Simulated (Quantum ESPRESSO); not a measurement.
**Magnetic state of VBr3 from several starts**

Does VBr3 prefer parallel or opposed moments?

Main program and level: Quantum ESPRESSO 7.5; LDA with U = 3.2 eV on V d (ortho-atomic projectors); plane waves with GBRV 1.5 LDA potentials, no spin-orbit coupling.

## Step 1: The structure

Symmetry: P6_3/mmc, No. 194, hexagonal system. The conventional cell has a = 9.943 Å, b = 9.943 Å, c = 3.363 Å, α = 90.00°, β = 90.00°, γ = 120.00°. Nearest to V lie 6 Br at 2.56 Å. Br has 2 V at 2.56 Å nearest. Farther neighbours and most contacts between anions are not listed.

The cell comes from Materials Project 2023-11-01, a database of computed structures, and need not be the stable phase.

## Step 2: Start 1: ferro ++

The signs are those of the starting moments on the seeded atoms, the atoms that are given a moment.

Contents of pw.in:

```
&CONTROL
  calculation = 'scf'
  prefix = 'pwscf'
  outdir = './tmp'
  pseudo_dir = './pseudo'
  disk_io = 'nowf'
/
&SYSTEM
  ibrav = 0
  celldm(1) = 8
  nat = 8
  ntyp = 2
  ecutwfc = 40
  ecutrho = 280
  nbnd = 48
  occupations = 'smearing'
  smearing = 'fd'
  degauss = 0.00367493
  nspin = 2
  starting_magnetization(1) = 0.1538
  starting_magnetization(2) = 0
/
&ELECTRONS
  conv_thr = 1.6d-08
  electron_maxstep = 150
  mixing_beta = 0.3
/
ATOMIC_SPECIES
V      50.9415 v_lda_v1.4.uspp.F.UPF
Br     79.9040 br_lda_v1.4.uspp.F.UPF
CELL_PARAMETERS alat
   2.3486186182634    0.0000000000000    0.0000000000000
  -1.1743093091435    2.0339633872145    0.0000000000000
   0.0000000000000    0.0000000000000    0.7945105464435
ATOMIC_POSITIONS crystal
V       0.6666666700    0.3333333300    0.2500000000
V       0.3333333300    0.6666666700    0.7500000000
Br      0.4419500000    0.2209750000    0.7500000000
Br      0.7790250000    0.2209750000    0.7500000000
Br      0.7790250000    0.5580500000    0.7500000000
Br      0.5580500000    0.7790250000    0.2500000000
Br      0.2209750000    0.7790250000    0.2500000000
Br      0.2209750000    0.4419500000    0.2500000000
K_POINTS automatic
6 6 6 0 0 0
HUBBARD {ortho-atomic}
U V-3d 3.2000
```

Run with:

```
$ OMP_NUM_THREADS=1 mpirun -n 4 pw.x -nk 4 -in pw.in > pw.out
```

The program printed:

```text
Program PWSCF v.7.5 starts

     Message from routine setup:
     using ibrav=0 with symmetry is DISCOURAGED, use correct ibrav instead

     K-points division:     npool     =       4
     Subspace diagonalization in iterative solution of the eigenvalue problem:

     G-vector sticks info
     --------------------
     sticks:   dense  smooth     PW     G-vecs:    dense   smooth      PW
     Sum        6817    3889   1159               153717    66433   10627

     Using Slab Decomposition

     bravais-lattice index     =            0
     lattice parameter (alat)  =       8.0000  a.u.
     unit-cell volume          =    1943.2347 (a.u.)^3
     number of atoms/cell      =            8
     number of atomic types    =            2
     number of electrons       =        68.00
     number of Kohn-Sham states=           48
     kinetic-energy cutoff     =      40.0000  Ry
     charge density cutoff     =     280.0000  Ry
     scf convergence threshold =      1.6E-08
     mixing beta               =       0.3000
     number of iterations used =            8  plain     mixing
     Exchange-correlation=  SLA  PZ   NOGX NOGC
                           (   1   1   0   0   0   0   0)
     Hubbard projectors: ortho-atomic
     Hubbard parameters of DFT+U (Dudarev formulation) in eV:
     U(V-3d) =  3.2000

     Internal variables: lda_plus_u =T, lda_plus_u_kind = 0

     Internal variables: orbital_resolved =F, hub_pot_fix =F, apply_U = F

     celldm(1)=   8.000000  celldm(2)=   0.000000  celldm(3)=   0.000000
     celldm(4)=   0.000000  celldm(5)=   0.000000  celldm(6)=   0.000000

     crystal axes: (cart. coord. in units of alat)
               a(1) = (   2.348619   0.000000   0.000000 )
               a(2) = (  -1.174309   2.033963   0.000000 )
               a(3) = (   0.000000   0.000000   0.794511 )

     reciprocal axes: (cart. coord. in units 2 pi/alat)
               b(1) = (  0.425782  0.245825 -0.000000 )
               b(2) = (  0.000000  0.491651  0.000000 )
               b(3) = (  0.000000 -0.000000  1.258637 )

     PseudoPot. # 1 for V  read from file:
     v_lda_v1.4.uspp.F.UPF
     Pseudo is Ultrasoft + core correction, Zval = 13.0
     Generated by new atomic code, or converted to UPF format
     Using radial grid of  853 points,  6 beta functions with:
                l(1) =   0
                l(2) =   0
                l(3) =   1
                l(4) =   1
                l(5) =   2
                l(6) =   2
     Q(r) pseudized with  8 coefficients,  rinner =    1.100   1.100   1.100
                                                       1.100   1.100

     PseudoPot. # 2 for Br read from file:
     br_lda_v1.4.uspp.F.UPF
     Pseudo is Ultrasoft + core correction, Zval =  7.0
     Generated by new atomic code, or converted to UPF format
     Using radial grid of  879 points,  6 beta functions with:
                l(1) =   0
                l(2) =   0
                l(3) =   1
                l(4) =   1
                l(5) =   2
                l(6) =   2
     Q(r) pseudized with  8 coefficients,  rinner =    1.100   1.100   1.100
                                                       1.100   1.100

     atomic species   valence    mass     pseudopotential
     V                13.00    50.94150     V ( 1.00)
     Br                7.00    79.90400     Br( 1.00)

     Starting magnetic structure
     atomic species   magnetization
     V               0.154
     Br              0.000

     24 Sym. Ops., with inversion, found (12 have fractional translation)

   Cartesian axes

     site n.     atom                  positions (alat units)
         1        V      tau(   1) = (   1.1743093   0.6779878   0.1986276  )
         2        V      tau(   2) = (  -0.0000000   1.3559756   0.5958829  )
         3        Br     tau(   3) = (   0.7784790   0.4494551   0.5958829  )
         4        Br     tau(   4) = (   1.5701396   0.4494551   0.5958829  )
         5        Br     tau(   5) = (   1.1743093   1.1350533   0.5958829  )
         6        Br     tau(   6) = (   0.3958303   1.5845083   0.1986276  )
         7        Br     tau(   7) = (  -0.3958303   1.5845083   0.1986276  )
         8        Br     tau(   8) = (  -0.0000000   0.8989101   0.1986276  )

     number of k points=    28  Fermi-Dirac smearing, width (Ry)=  0.0037
                       cart. coord. in units 2pi/alat
        k(    1) = (   0.0000000   0.0000000   0.0000000), wk =   0.0046296
        k(    2) = (   0.0000000   0.0000000   0.2097728), wk =   0.0092593
        k(    3) = (   0.0000000   0.0000000   0.4195455), wk =   0.0092593
        k(    4) = (   0.0000000   0.0000000  -0.6293183), wk =   0.0046296
        k(    5) = (   0.0000000   0.0819418   0.0000000), wk =   0.0277778
        [... 23 further k-points ...]

     Dense  grid:   153717 G-vectors     FFT dimensions: ( 108, 108,  36)

     Smooth grid:    66433 G-vectors     FFT dimensions: (  75,  75,  30)

     Generating pointlists ...
     new r_m :   0.2498 (alat units)  1.9984 (a.u.) for type    1
     new r_m :   0.2498 (alat units)  1.9984 (a.u.) for type    2

     Initial potential from superposition of free atoms

     starting charge      67.9978, renormalised to      68.0000

     negative rho (up, down):  8.294E-04 6.063E-04

     STARTING HUBBARD OCCUPATIONS:

     =================== HUBBARD OCCUPATIONS ===================
     ------------------------ ATOM    1 ------------------------
     Tr[ns(  1)] (up, down, total) =   3.00000  0.00000  3.00000
     Atomic magnetic moment for atom   1 =   3.00000
     [... lines left out ...]
     ------------------------ ATOM    2 ------------------------
     Tr[ns(  2)] (up, down, total) =   3.00000  0.00000  3.00000
     Atomic magnetic moment for atom   2 =   3.00000
     [... lines left out ...]
     Number of occupied Hubbard levels =    6.0000

     Atomic wfc used for Hubbard projectors are orthogonalized

     Starting wfcs are   44 randomized atomic wfcs +    4 random wfcs

     Self-consistent Calculation

     iteration #  1     ecut=    40.00 Ry     beta= 0.30
     Davidson diagonalization with overlap
     ethr =  1.00E-02,  avg # of iterations =  5.7

     =================== HUBBARD OCCUPATIONS ===================
     ------------------------ ATOM    1 ------------------------
     Tr[ns(  1)] (up, down, total) =   3.03867  0.53421  3.57288
     Atomic magnetic moment for atom   1 =   2.50446
     [... lines left out ...]
     ------------------------ ATOM    2 ------------------------
     Tr[ns(  2)] (up, down, total) =   3.03867  0.53421  3.57288
     Atomic magnetic moment for atom   2 =   2.50446
     [... lines left out ...]
     Number of occupied Hubbard levels =    7.1458

     Threshold (ethr) on eigenvalues was too large:
     Diagonalizing with lowered threshold

     Davidson diagonalization with overlap
     ethr =  1.52E-04,  avg # of iterations =  5.4

     negative rho (up, down):  4.432E-04 1.029E-03

     total energy              =    -569.50033758 Ry
     estimated scf accuracy    <       0.11085179 Ry

     total magnetization       =     4.00 Bohr mag/cell
     absolute magnetization    =     5.88 Bohr mag/cell

     iteration #  2     ecut=    40.00 Ry     beta= 0.30
     Davidson diagonalization with overlap
     ethr =  1.63E-04,  avg # of iterations =  2.4

     negative rho (up, down):  8.562E-05 1.427E-03

     total energy              =    -569.52042026 Ry
     estimated scf accuracy    <       0.04160570 Ry

     total magnetization       =     4.00 Bohr mag/cell
     absolute magnetization    =     5.47 Bohr mag/cell

     iteration #  3     ecut=    40.00 Ry     beta= 0.30
     Davidson diagonalization with overlap
     ethr =  6.12E-05,  avg # of iterations =  1.9

     negative rho (up, down):  0.000E+00 1.593E-03

     total energy              =    -569.52465256 Ry
     estimated scf accuracy    <       0.02699975 Ry

     total magnetization       =     4.00 Bohr mag/cell
     absolute magnetization    =     5.75 Bohr mag/cell

     [... further iterations left out ...]

     iteration #  9     ecut=    40.00 Ry     beta= 0.30
     Davidson diagonalization with overlap
     ethr =  7.75E-09,  avg # of iterations =  2.0

     negative rho (up, down):  0.000E+00 2.288E-03

     total energy              =    -569.53106879 Ry
     estimated scf accuracy    <       0.00000046 Ry

     total magnetization       =     4.00 Bohr mag/cell
     absolute magnetization    =     5.74 Bohr mag/cell

     iteration # 10     ecut=    40.00 Ry     beta= 0.30
     Davidson diagonalization with overlap
     ethr =  6.76E-10,  avg # of iterations =  2.1

     negative rho (up, down):  0.000E+00 2.286E-03

     total energy              =    -569.53106889 Ry
     estimated scf accuracy    <       0.00000034 Ry

     total magnetization       =     4.00 Bohr mag/cell
     absolute magnetization    =     5.74 Bohr mag/cell

     iteration # 11     ecut=    40.00 Ry     beta= 0.30
     Davidson diagonalization with overlap
     ethr =  4.93E-10,  avg # of iterations =  2.0

     negative rho (up, down):  0.000E+00 2.286E-03

     total energy              =    -569.53106899 Ry
     estimated scf accuracy    <       0.00000004 Ry

     total magnetization       =     4.00 Bohr mag/cell
     absolute magnetization    =     5.74 Bohr mag/cell

     iteration # 12     ecut=    40.00 Ry     beta= 0.30
     Davidson diagonalization with overlap
     ethr =  5.48E-11,  avg # of iterations =  2.0

     negative rho (up, down):  0.000E+00 2.286E-03

     Magnetic moment per site  (integrated on atomic sphere of radius R)
     atom   1 (R=0.250)  charge= 10.9731  magn=  2.0811
     atom   2 (R=0.250)  charge= 10.9731  magn=  2.0811
     atom   3 (R=0.250)  charge=  4.8844  magn= -0.1117
     atom   4 (R=0.250)  charge=  4.8844  magn= -0.1117
     atom   5 (R=0.250)  charge=  4.8844  magn= -0.1117
     atom   6 (R=0.250)  charge=  4.8844  magn= -0.1117
     atom   7 (R=0.250)  charge=  4.8844  magn= -0.1117
     atom   8 (R=0.250)  charge=  4.8844  magn= -0.1117

     End of self-consistent calculation

     =================== HUBBARD OCCUPATIONS ===================
     ------------------------ ATOM    1 ------------------------
     Tr[ns(  1)] (up, down, total) =   3.00311  0.58067  3.58379
     Atomic magnetic moment for atom   1 =   2.42244
     [... lines left out ...]
     ------------------------ ATOM    2 ------------------------
     Tr[ns(  2)] (up, down, total) =   3.00311  0.58067  3.58379
     Atomic magnetic moment for atom   2 =   2.42244
     [... lines left out ...]
     Number of occupied Hubbard levels =    7.1676

     [... lines left out ...]
     the Fermi energy is     1.7795 ev

!    total energy              =    -569.53106900 Ry
     estimated scf accuracy    <          4.9E-09 Ry
     smearing contrib. (-TS)   =      -0.00336288 Ry
     internal energy E=F+TS    =    -569.52770612 Ry

     The total energy is F=E-TS. E is the sum of the following terms:
     one-electron contribution =    -437.03077077 Ry
     hartree contribution      =     233.19757355 Ry
     xc contribution           =    -193.65343285 Ry
     ewald contribution        =    -172.35967052 Ry
     Hubbard energy            =       0.31859448 Ry

     total magnetization       =     4.00 Bohr mag/cell
     absolute magnetization    =     5.74 Bohr mag/cell

     convergence has been achieved in  12 iterations

=------------------------------------------------------------------------------=
   JOB DONE.
=------------------------------------------------------------------------------=
```

It took 2.6 min on 4 MPI ranks of Arm Neoverse V2, shared host; peak memory 1.6 GiB.

Spin moment in the atom's sphere by atom:

```
atom  spin moment in the atom's sphere (μB)
  V1                                   2.08
  V2                                   2.08
 Br3                                  -0.11
 Br4                                  -0.11
 Br5                                  -0.11
 Br6                                  -0.11
 Br7                                  -0.11
 Br8                                  -0.11
```

This step gave:

| Property | Result |
| --- | --- |
| smearing term TS | 0.04575 eV |
| magnetization | 4 μB |
| absolute magnetization | 5.735 μB |
| final state | ferromagnetic |

Spin density in the ab plane at fractional z = 0.250, with atoms of V and Br within 0.2 Å of it.

Values in e/Å³, 13 rows by 16 columns, each cell a mean:
```
0.0 0.0 0.0 0.0 0.0 0.0 0.0 0.0 0.0 0.0 0.0 0.0 0.0 0.0 0.0 0.0
0.0 0.0 0.0 0.0 0.0 0.0 0.0 0.0 0.0 0.0 0.0 0.0 0.0 0.0 0.0 0.0
0.0 0.0 0.0 0.0 0.0 0.0 0.0 0.0 0.0 0.0 0.0 0.0 0.0 0.0 0.0 0.0
0.0 0.0 0.0 0.0 0.0 0.0 0.0 0.0 0.0 0.0 0.0 0.0 0.0 0.0 0.0 0.0
0.0 0.0 0.0 0.0 0.0 0.0 0.0 0.0 0.0 0.0 0.0 0.0 0.0 0.0 0.0 0.0
0.0 0.0 0.0 0.0 0.0 0.0 0.0 0.0 0.0 0.0 0.0 0.0 0.0 0.0 0.0 0.0
0.0 0.0 0.0 0.0 0.0 0.0 0.0 0.0 0.0 0.0 0.0 0.0 0.0 0.0 0.0 0.0
0.0 0.0 0.0 0.0 0.0 0.0 0.0 0.0 0.0 0.1 0.3 0.6 0.2 0.0 0.0 0.0
0.0 0.0 0.0 0.0 0.0 0.0 0.0 0.0 0.0 0.4 1.7 1.4 0.2 0.0 0.0 0.0
0.0 0.0 0.0 0.0 0.0 0.0 0.0 0.0 0.1 0.4 0.8 0.2 0.0 0.0 0.0 0.0
0.0 0.0 0.0 0.0 0.0 0.0 0.0 0.0 0.0 0.1 0.0 0.0 0.0 0.0 0.0 0.0
0.0 0.0 0.0 0.0 0.0 0.0 0.0 0.0 0.0 0.0 0.0 0.0 0.0 0.0 0.0 0.0
0.0 0.0 0.0 0.0 0.0 0.0 0.0 0.0 0.0 0.0 0.0 0.0 0.0 0.0 0.0 0.0
```
Columns run along a (9.9 Å), rows up along b (9.9 Å). Atoms in or near the plane, at fractional coordinates: V at (0.67, 0.33), Br at (0.56, 0.78), Br at (0.22, 0.78), Br at (0.22, 0.44).

Valence density in the ab plane at fractional z = 0.250, with atoms of V and Br within 0.2 Å of it. It is the smooth field of the valence electrons, not physical close to the nuclei.

Ten steps, logarithmic in the rise over the least value, from '0' (0 e/Å³) to '9' (10 e/Å³), each cell a mean:
```
0000000001000000001000000000
0000001222100001222110000000
0000123443210123444210000000
0001345554211245554310000000
0013445454212455544310000000
0024546443223546553200000000
0124544432224554542100000000
0123444321123444321000000000
0112222211122222100000000000
0011112222211110000001110000
0000123443210000000011110000
0001345554210000000111110000
0013445454200000001222110000
0024546453100000013553210000
0124544431000000248985210000
0124444310000011489985210000
0112221100000112699963110000
0001100000011123577532110000
0000000000011112333211110000
0000000000011111111111100000
0000000000000000000010000000
0000000000000000000000000000
0000000000000000000000000000
0000000000000000000000000000
```
Columns run along a (9.9 Å), rows up along b (9.9 Å). Atoms in or near the plane, at fractional coordinates: V at (0.67, 0.33), Br at (0.56, 0.78), Br at (0.22, 0.78), Br at (0.22, 0.44).

[end of part 1 of 3]

[Logs and program files are shortened in this print: banners, set-up blocks, solver, clock and traceback lines can be left out without a mark of their own.]

[Logs are printed without paths, hosts, clocks, repeated set-up lines and the standing remarks that a program may print on its own settings, such as how far it seeks lower states.]

[Hosts, paths, dates, database ids (printed as entryN), source tags and the programs' standing remarks are cut or masked in the printed files.]

[Where a cell is said to come from a database of computed structures, the database is the Materials Project.]
